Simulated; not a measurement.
**Zr2NOS MXene bilayer (like faces together) in a perpendicular field**

What dipole does a perpendicular field induce in the Zr2NOS MXene bilayer (like faces together)? A positive field points along +c.

Program: an electronic-structure code. Level of theory: plane-wave DFT, PBEsol-D3(BJ), built-in PAW. Results are calculated unless marked as measured.

Most raw output is cut from this account.

### Step 1. Starting point

The cell holds 10 atoms: 2 S, 4 Zr, 2 N and 2 O. Its edges and angles: a = 3.217 Å, b = 3.217 Å, c = 59.373 Å, α = 90.0°, β = 90.0°, γ = 120.0°. Regions: layer 1: Zr2NOS MXene, 5 atoms (1 S, 2 Zr, 1 N and 1 O); layer 2: Zr2NOS MXene, 5 atoms (1 S, 2 Zr, 1 N and 1 O). Vacuum lies along c.

### Step 2. Relaxation

The starting cell is a guess, so the in-plane lattice and the atoms are relaxed first, with the slab cut off from its images along the normal.

input.yaml

```yaml
crystal:
  lattice:
    - [3.2175, 0.0, 0.0]
    - [-1.60875, 2.7864367367, 0.0]
    - [0.0, 0.0, 59.373052092]
  atoms:
    - { symbol: S, position: [0.3333333333, 0.6666666667, 0.3806440667] }
    - { symbol: Zr, position: [0.6666666667, 0.3333333333, 0.4118818906], spin: 1.0 }
    - { symbol: "N", position: [0.0, 0.0, 0.4332643147] }
    - { symbol: Zr, position: [0.3333333333, 0.6666666667, 0.4546467387], spin: 1.0 }
    - { symbol: O, position: [0.6666666667, 0.3333333333, 0.4755781462] }
    - { symbol: S, position: [0.6666666667, 0.3333333333, 0.6193559333] }
    - { symbol: Zr, position: [0.0, 0.0, 0.5881181094], spin: 1.0 }
    - { symbol: "N", position: [0.3333333333, 0.6666666667, 0.5667356853] }
    - { symbol: Zr, position: [0.6666666667, 0.3333333333, 0.5453532613], spin: 1.0 }
    - { symbol: O, position: [0.0, 0.0, 0.5244218538] }
  periodic: [true, true, false]
magnetization:
  spin_polarized: true
kpoints:
  mp_grid: { grid: [12, 12, 1] }
hamiltonian:
  xc: pbesol
  dispersion: d3bj
scf:
  occupations: { method: fermi_dirac, width: 0.05 }
  convergence: { dr2_threshold: 1.0e-09 }
relax:
  f_tol: 0.004
  max_steps: 90
  cell: {}
output:
  write_potential: true
  write_density: true
  volumetric_format: npy
```

Command:

```sh
dft run input.yaml --threads 4 --pin off --max-ram 6144MiB --backend cpu --events-out ev --progress --plain --runs-dir out
```

It took 14 min on 4 threads of Arm Neoverse V1, shared host; peak memory 1.6 GiB; 53 min of CPU time.

Relaxation path:

```
step  energy less that of the first step (eV)  largest force component (eV/Å)  volume (Å³)
   1                                   0.0000                          4.2944       532.30
   2                                  -1.5308                          1.6287       540.06
   3                                  -1.5335                          0.9652       568.86
   4                                  -1.7614                          0.2211       553.98
   5                                  -1.8419                          0.1768       551.22
   6                                  -1.9165                          0.1963       552.47
   7                                  -1.9601                          0.4103       555.54
   8                                  -1.9502                          0.6785       568.37
   9                                  -1.9847                          0.3779       560.55
  10                                  -2.0027                          0.1808       563.33
  11                                  -2.0094                          0.1145       566.18
  12                                  -1.9991                          0.2896       568.36
  13                                  -2.0099                          0.0408       567.15
  14                                  -2.0100                          0.0244       566.99
  15                                  -2.0101                          0.0009       567.01
 16*                                  -2.0369                          0.0042       567.01
  17                                  -2.0366                          0.0094       568.35
  18                                  -2.0366                          0.0027       568.40
 19*                                  -2.0373                          0.0025       568.40
```

Relaxation steps marked * repeat the geometry before them on a plane-wave basis chosen anew for their cell, so energy and pressure can jump there. Relaxation steps 8, 12 were tried and not accepted.

Forces are held to the 6 operations that the run works with; a distortion that breaks them can't arise in this run.

```
cell as run  before  after  change
      a (Å)   3.217  3.325  +3.3 %
      b (Å)   3.217  3.325  +3.3 %
```

The atoms that moved most (Å, along periodic axes as changes of fractional coordinates times the final cell, across vacuum about the mean position):

```
atom     dx     dy      dz  length
  S6  0.000  0.000  -1.181   1.181
  S1  0.000  0.000   1.160   1.160
 Zr9  0.000  0.000  -1.047   1.047
  N8  0.000  0.000  -0.970   0.970
  N3  0.000  0.000   0.950   0.950
 Zr4  0.000  0.000   0.917   0.917
 Zr7  0.000  0.000  -0.910   0.910
 Zr2  0.000  0.000   0.899   0.899
```

Numbers from this step:

```
energy at zero smearing : -20182.0581 eV
```

The lattice constant a goes from 3.217 to 3.325 Å.

### Step 3. Atoms held, field 0, start network

A sawtooth potential applies the field, turning back in the middle of the vacuum. With the dipole correction the typed value is the field outside the slab. The induced dipole is small, so the SCF threshold is tight.

The cell differs from the one that the last finished run ended in (c 59.373 → 29.832 Å).

input.yaml

```yaml
crystal:
  lattice:
    - [3.3248058444, 0.0, 0.0]
    - [-1.6624029222, 2.8793663239, 0.0]
    - [0.0, 0.0, 29.83173608]
  atoms:
    - { symbol: S, position: [0.3333333333, 0.6666666667, 0.30169213] }
    - { symbol: Zr, position: [0.6666666667, 0.3333333333, 0.3551231561] }
    - { symbol: "N", position: [0.0, 0.0, 0.3993896842] }
    - { symbol: Zr, position: [0.3333333333, 0.6666666667, 0.4408348411] }
    - { symbol: O, position: [0.6666666667, 0.3333333333, 0.475068048] }
    - { symbol: S, position: [0.6666666667, 0.3333333333, 0.69830787] }
    - { symbol: Zr, position: [0.0, 0.0, 0.6452444245] }
    - { symbol: "N", position: [0.3333333333, 0.6666666667, 0.6006548654] }
    - { symbol: Zr, position: [0.6666666667, 0.3333333333, 0.5555287157] }
    - { symbol: O, position: [0.0, 0.0, 0.5317737111] }
kpoints:
  mp_grid: { grid: [18, 18, 1] }
  band_path:
    path: [[0, 0, 0], [0.5, 0, 0], [0.33333333, 0.33333333, 0], [0, 0, 0]]
    npoints: 16
hamiltonian:
  xc: pbesol
  dispersion: d3bj
scf:
  occupations: { method: fermi_dirac, width: 0.05 }
  convergence: { dr2_threshold: 1.0e-10 }
efield:
  axis: 3
  dipole_correction: true
  ramp_position: 0.97
  ramp_width: 0.06
  amplitude: 0
output:
  dos: { projected: true, e_range: [-6, 5] }
  bader: true
  write_potential: true
  write_density: true
  volumetric_format: npy
  elf: true
```

It took 51 s on 4 threads; peak memory 1 GiB; 3.3 min of CPU time.

This step gave:

- energy at zero smearing: -20182.0572 eV
- work function, upper face: 5.616 eV
- work function, lower face: 5.874 eV
- dipole along the normal: 0.01363 e·Å
- step between the vacuum levels: -0.2576 eV

Running mean over a fixed 2.5 Å (it still follows the layers) of the planar mean; the ramp of the sawtooth is left out. The electron's electrostatic potential energy less the Fermi level by z:

```
z (Å)  electron's electrostatic potential energy less the Fermi level (eV)
    4                                                                 5.87
    5                                                                 5.87
    6                                                                 5.85
    7                                                                 5.32
    8                                                                 1.24
    9                                                                -4.05
   10                                                                -10.1
   11                                                                -10.8
   12                                                                -11.2
   13                                                                -11.9
   14                                                                -8.63
   15                                                                -6.55
   16                                                                -10.1
   17                                                                -12.4
   18                                                                -10.3
   19                                                                -10.6
   20                                                                -9.99
   21                                                                -3.15
   22                                                                 1.83
   23                                                                 5.30
   24                                                                 5.60
   25                                                                 5.62
   26                                                                 5.62
```

The density of states has structure finer than the step of the table below, so its rows give means over 0.2 eV, whole bins alone (the curve runs from -6 to 1.99 eV). Peaks (eV: height): -5.72: 16.2, -5.17: 14.7, -4.79: 19.7, -4.10: 15.8, -3.93: 15.5, -3.77: 12.3, -3.63: 12.3.

The density of states by energy, zero at the Fermi level; means over each step:

```
energy (eV)  density of states (states/eV a cell)
       -5.8                                  6.54
       -5.6                                  8.37
       -5.4                                  5.58
       -5.2                                  7.31
       -5.0                                  5.75
       -4.8                                  7.84
       -4.6                                  8.81
       -4.4                                  9.49
       -4.2                                  10.7
       -4.0                                  11.1
       -3.8                                  8.82
       -3.6                                  8.38
       -3.4                                  3.09
       -3.2                                  1.99
       -3.0                                  3.00
       -2.8                                  4.37
       -2.6                                  6.31
       -2.4                                  5.84
       -2.2                                  4.02
       -2.0                                  4.18
       -1.8                                  5.21
       -1.6                                  4.55
       -1.4                                  2.40
       -1.2                                  1.42
       -1.0                                  1.41
       -0.8                                  1.02
       -0.6                                  1.46
       -0.4                                  2.34
       -0.2                                  2.59
        0.0                                  3.25
        0.2                                  3.60
        0.4                                  2.84
        0.6                                  2.56
        0.8                                  2.84
        1.0                                  3.86
        1.2                                  3.59
        1.4                                  4.52
        1.6                                  4.05
        1.8                                  3.10
```

Projected DOS per atom over height of the atomic layer and energy from the Fermi level. Layers: S Zr N Zr O O Zr N Zr S from below.

Ten even steps from '_' (0.01 states/eV) to '@' (1.95 states/eV), each cell a mean:
```
__::..==____==__--__
__--__++____++..--__
__::__--____--__==..
__::__--____::__::__
__..__--____--__--__
..::__--____::__--..
....__::________::__
....__..____________
::..________________
**::____________..--
%%::__________..::@@
**..__________....%%
%%::..__....__::::@@
**::__________..::**
..________..__....::
++::--__==##__++::==
**==**..@@**..%%==++
----##..##--..%%++**
__::%%::++::::%%==::
__::%%--**::::==..__
__..++--++--::++::__
__::++--++==::--..__
```
Columns: height of the atomic layer (Å) from 9 to 20.8 (not evenly spaced); rows upwards: energy from the Fermi level (eV) from -5.96 to 1.96.

The electronic bands at the labelled points (eV, zero at the Fermi level):

```
  point  band 37  band 38  band 39  band 40  band 41  band 42  band 43  band 44
      Γ    -1.00    -1.00    -0.92    -0.92     0.36     0.36     0.53     0.58
halfway    -2.17    -2.09    -1.65    -1.44    -0.60    -0.15     1.42     1.56
      M    -2.54    -2.41    -1.76    -1.55    -1.14    -0.60     1.47     2.20
halfway    -3.01    -2.89    -2.33    -2.14    -0.25     0.30     1.42     2.06
      K    -3.03    -2.94    -2.82    -2.62     0.59     1.15     1.35     1.45
halfway    -2.54    -2.42    -1.91    -1.74     0.21     0.31     0.64     0.85
      Γ    -1.00    -1.00    -0.92    -0.92     0.36     0.36     0.53     0.58
```

Electrostatic potential energy in the ca plane at fractional y = 0.333, with atoms of Zr and O and S within 0.2 Å of it. With pseudopotentials it is smooth inside the atoms' cores, unlike the true potential.

Values in eV, 5 rows by 16 columns, each cell a mean:
```
  9   9   9   9   9   7  -3 -35  -7   2  -3  -5  -4 -36  -8   2
  9   9   9   9   9   8 -13 -60 -20   4 -16 -31 -13 -60 -22   4
  9   9   9   9   9   7  -4 -37  -8   2  -4  -6  -4 -38  -9   3
  9   9   9   9   9   3   2  -1   2  -4  -7   4   4  -1   2  -1
  9   9   9   9   9   3   2   0   2  -4  -7   4   4  -1   2  -2
```
Columns run along c (16.0 Å, from fractional 0.11 to 0.65 of the cell; values clipped at the 3rd and 97th percentile), rows up along a (3.3 Å). Atoms in or near the plane, at fractional coordinates: Zr at (0.36, 0.67), O at (0.48, 0.67), Zr at (0.56, 0.67).

Valence density in the ca plane at fractional y = 0.333, with atoms of Zr and O and S within 0.2 Å of it. It is the smooth field of the valence electrons, not physical close to the nuclei.

Ten steps, logarithmic in the rise over the least value, from '0' (0.0 e/Å³) to '9' (6.4 e/Å³), each cell a mean:
```
33566543333345542235664333233345554210000000
24788853222368874357887422223456665310000000
25888863222479985468888522223455355420000000
24788863222479974368887422223456565420000000
34677743222356753246776332223455654310000000
44445433333344432234543333333344443100000000
44333334444443212334333444444433321100000000
44332334445542212344333444455432221000000000
44333334444433222234333343344433332100000000
```
Columns run along c (16.0 Å, from fractional 0.31 to 0.85 of the cell), rows up along a (3.3 Å). Atoms in or near the plane, at fractional coordinates: Zr at (0.36, 0.67), O at (0.48, 0.67), S at (0.70, 0.67), Zr at (0.56, 0.67).

ELF in the ca plane at fractional y = 0.333, with atoms of Zr and O and S within 0.2 Å of it. It is the smooth field of the valence electrons, not physical close to the nuclei.

Ten even steps from '0' (0.00) to '9' (0.92), each cell a mean:
```
32112676301356412311126899986310000000000000
11126888622777841111258867998631000000000000
11137747834843751122468512999731000000000000
11137868723865851122368634998631000000000000
22114788511577622211147888997520000000000000
42111343111222224421114788764200000000000000
53232110025421146522321243210000000000000000
53233100036631256522321121100000000000000000
52121121013311135421222566532000000000000000
```
Columns run along c (16.0 Å, from fractional 0.40 to 0.94 of the cell), rows up along a (3.3 Å). Atoms in or near the plane, at fractional coordinates: O at (0.48, 0.67), S at (0.70, 0.67), Zr at (0.56, 0.67).

The work function of the upper face is 5.62 eV.

### Step 4. Atoms held, field 0.03 V/Å

input.yaml, as its differences from that of step 3:

```diff
@@ -32,6 +32,4 @@
   ramp_width: 0.06
-  amplitude: 0
+  amplitude: 0.03
 output:
-  dos: { projected: true, e_range: [-6, 5] }
-  bader: true
   write_potential: true
@@ -39,2 +37 @@
   volumetric_format: npy
-  elf: true
```

Run time: 39 s. Hardware: 4 threads; peak memory 0.97 GiB; 2.5 min of CPU time.

The dipole is 0.0353 e·Å, 0.0217 e·Å from its value without field.

### Step 5. Atoms held, field -0.03 V/Å

input.yaml, as its differences from that of step 4:

```diff
@@ -32,3 +32,3 @@
   ramp_width: 0.06
-  amplitude: 0.03
+  amplitude: -0.03
 output:
```

Run time: 38 s. Hardware: 4 threads; peak memory 0.98 GiB.

The dipole is -0.00810 e·Å, -0.0217 e·Å from its value without field.

### Step 6. Atoms held, field 0.15 V/Å

input.yaml, as its differences from that of step 5:

```diff
@@ -30,5 +30,5 @@
   dipole_correction: true
-  ramp_position: 0.97
-  ramp_width: 0.06
-  amplitude: -0.03
+  ramp_position: 0.9581
+  ramp_width: 0.0838
+  amplitude: 0.15
 output:
```

The job ended after 38 s (4 threads; peak memory 0.97 GiB).

The dipole is 0.122 e·Å, 0.109 e·Å from its value without field.

### Step 7. Atoms held, field 0.25 V/Å

input.yaml, as its differences from that of step 6:

```diff
@@ -32,3 +32,3 @@
   ramp_width: 0.0838
-  amplitude: 0.15
+  amplitude: 0.25
 output:
```

The job ended after 39 s (4 threads; peak memory 0.97 GiB).

The dipole is 0.195 e·Å, 0.181 e·Å from its value without field.

### Step 8. Atoms held, field -0.25 V/Å

input.yaml, as its differences from that of step 7:

```diff
@@ -32,4 +32,6 @@
   ramp_width: 0.0838
-  amplitude: 0.25
+  amplitude: -0.25
 output:
+  dos: { projected: true, e_range: [-6, 5] }
+  bader: true
   write_potential: true
@@ -37 +39,2 @@
   volumetric_format: npy
+  elf: true
```

Elapsed: 56 s, on 4 threads; peak memory 1 GiB.

The dipole is -0.167 e·Å, -0.181 e·Å from its value without field.

### Step 9. Response, atoms held

This step: plane-wave DFT, PBEsol-D3(BJ), built-in PAW; response to a field along the normal, atoms held.

The dipoles give the slope, and the difference of two potentials shows where the field is screened.

Numbers from this step:

```yaml
equivalent_conductor_thickness_p_eps_0ae: 13.68 Å
distance_between_the_outer_atoms: 11.83 Å
```

Table of dipole of the cell by applied field:

```
applied field (V/Å)  dipole of the cell (e·Å)
             -0.250                    -0.167
             -0.030                  -0.00810
              0.000                    0.0136
              0.030                    0.0353
              0.150                     0.122
              0.250                     0.195
```

(Continued in part 2 of 2.)

[Logs are printed without paths, hosts, clocks, repeated set-up lines and the standing remarks that a program may print on its own settings, such as how far it seeks lower states.]

[Hosts, paths, dates, database ids (printed as entryN), source tags and the programs' standing remarks are cut or masked in the printed files.]

[Maps of the electrostatic potential energy from the program leave out the sawtooth potential of an applied field or a dipole correction, so their vacuum need not be flat; planar profiles and work functions include it.]

[The density of states shown here was stored with 400 of the rows of the run's finer table, so its peaks can read low, often by over a quarter, or be missed, and its means over a window can be off by a tenth or more.]
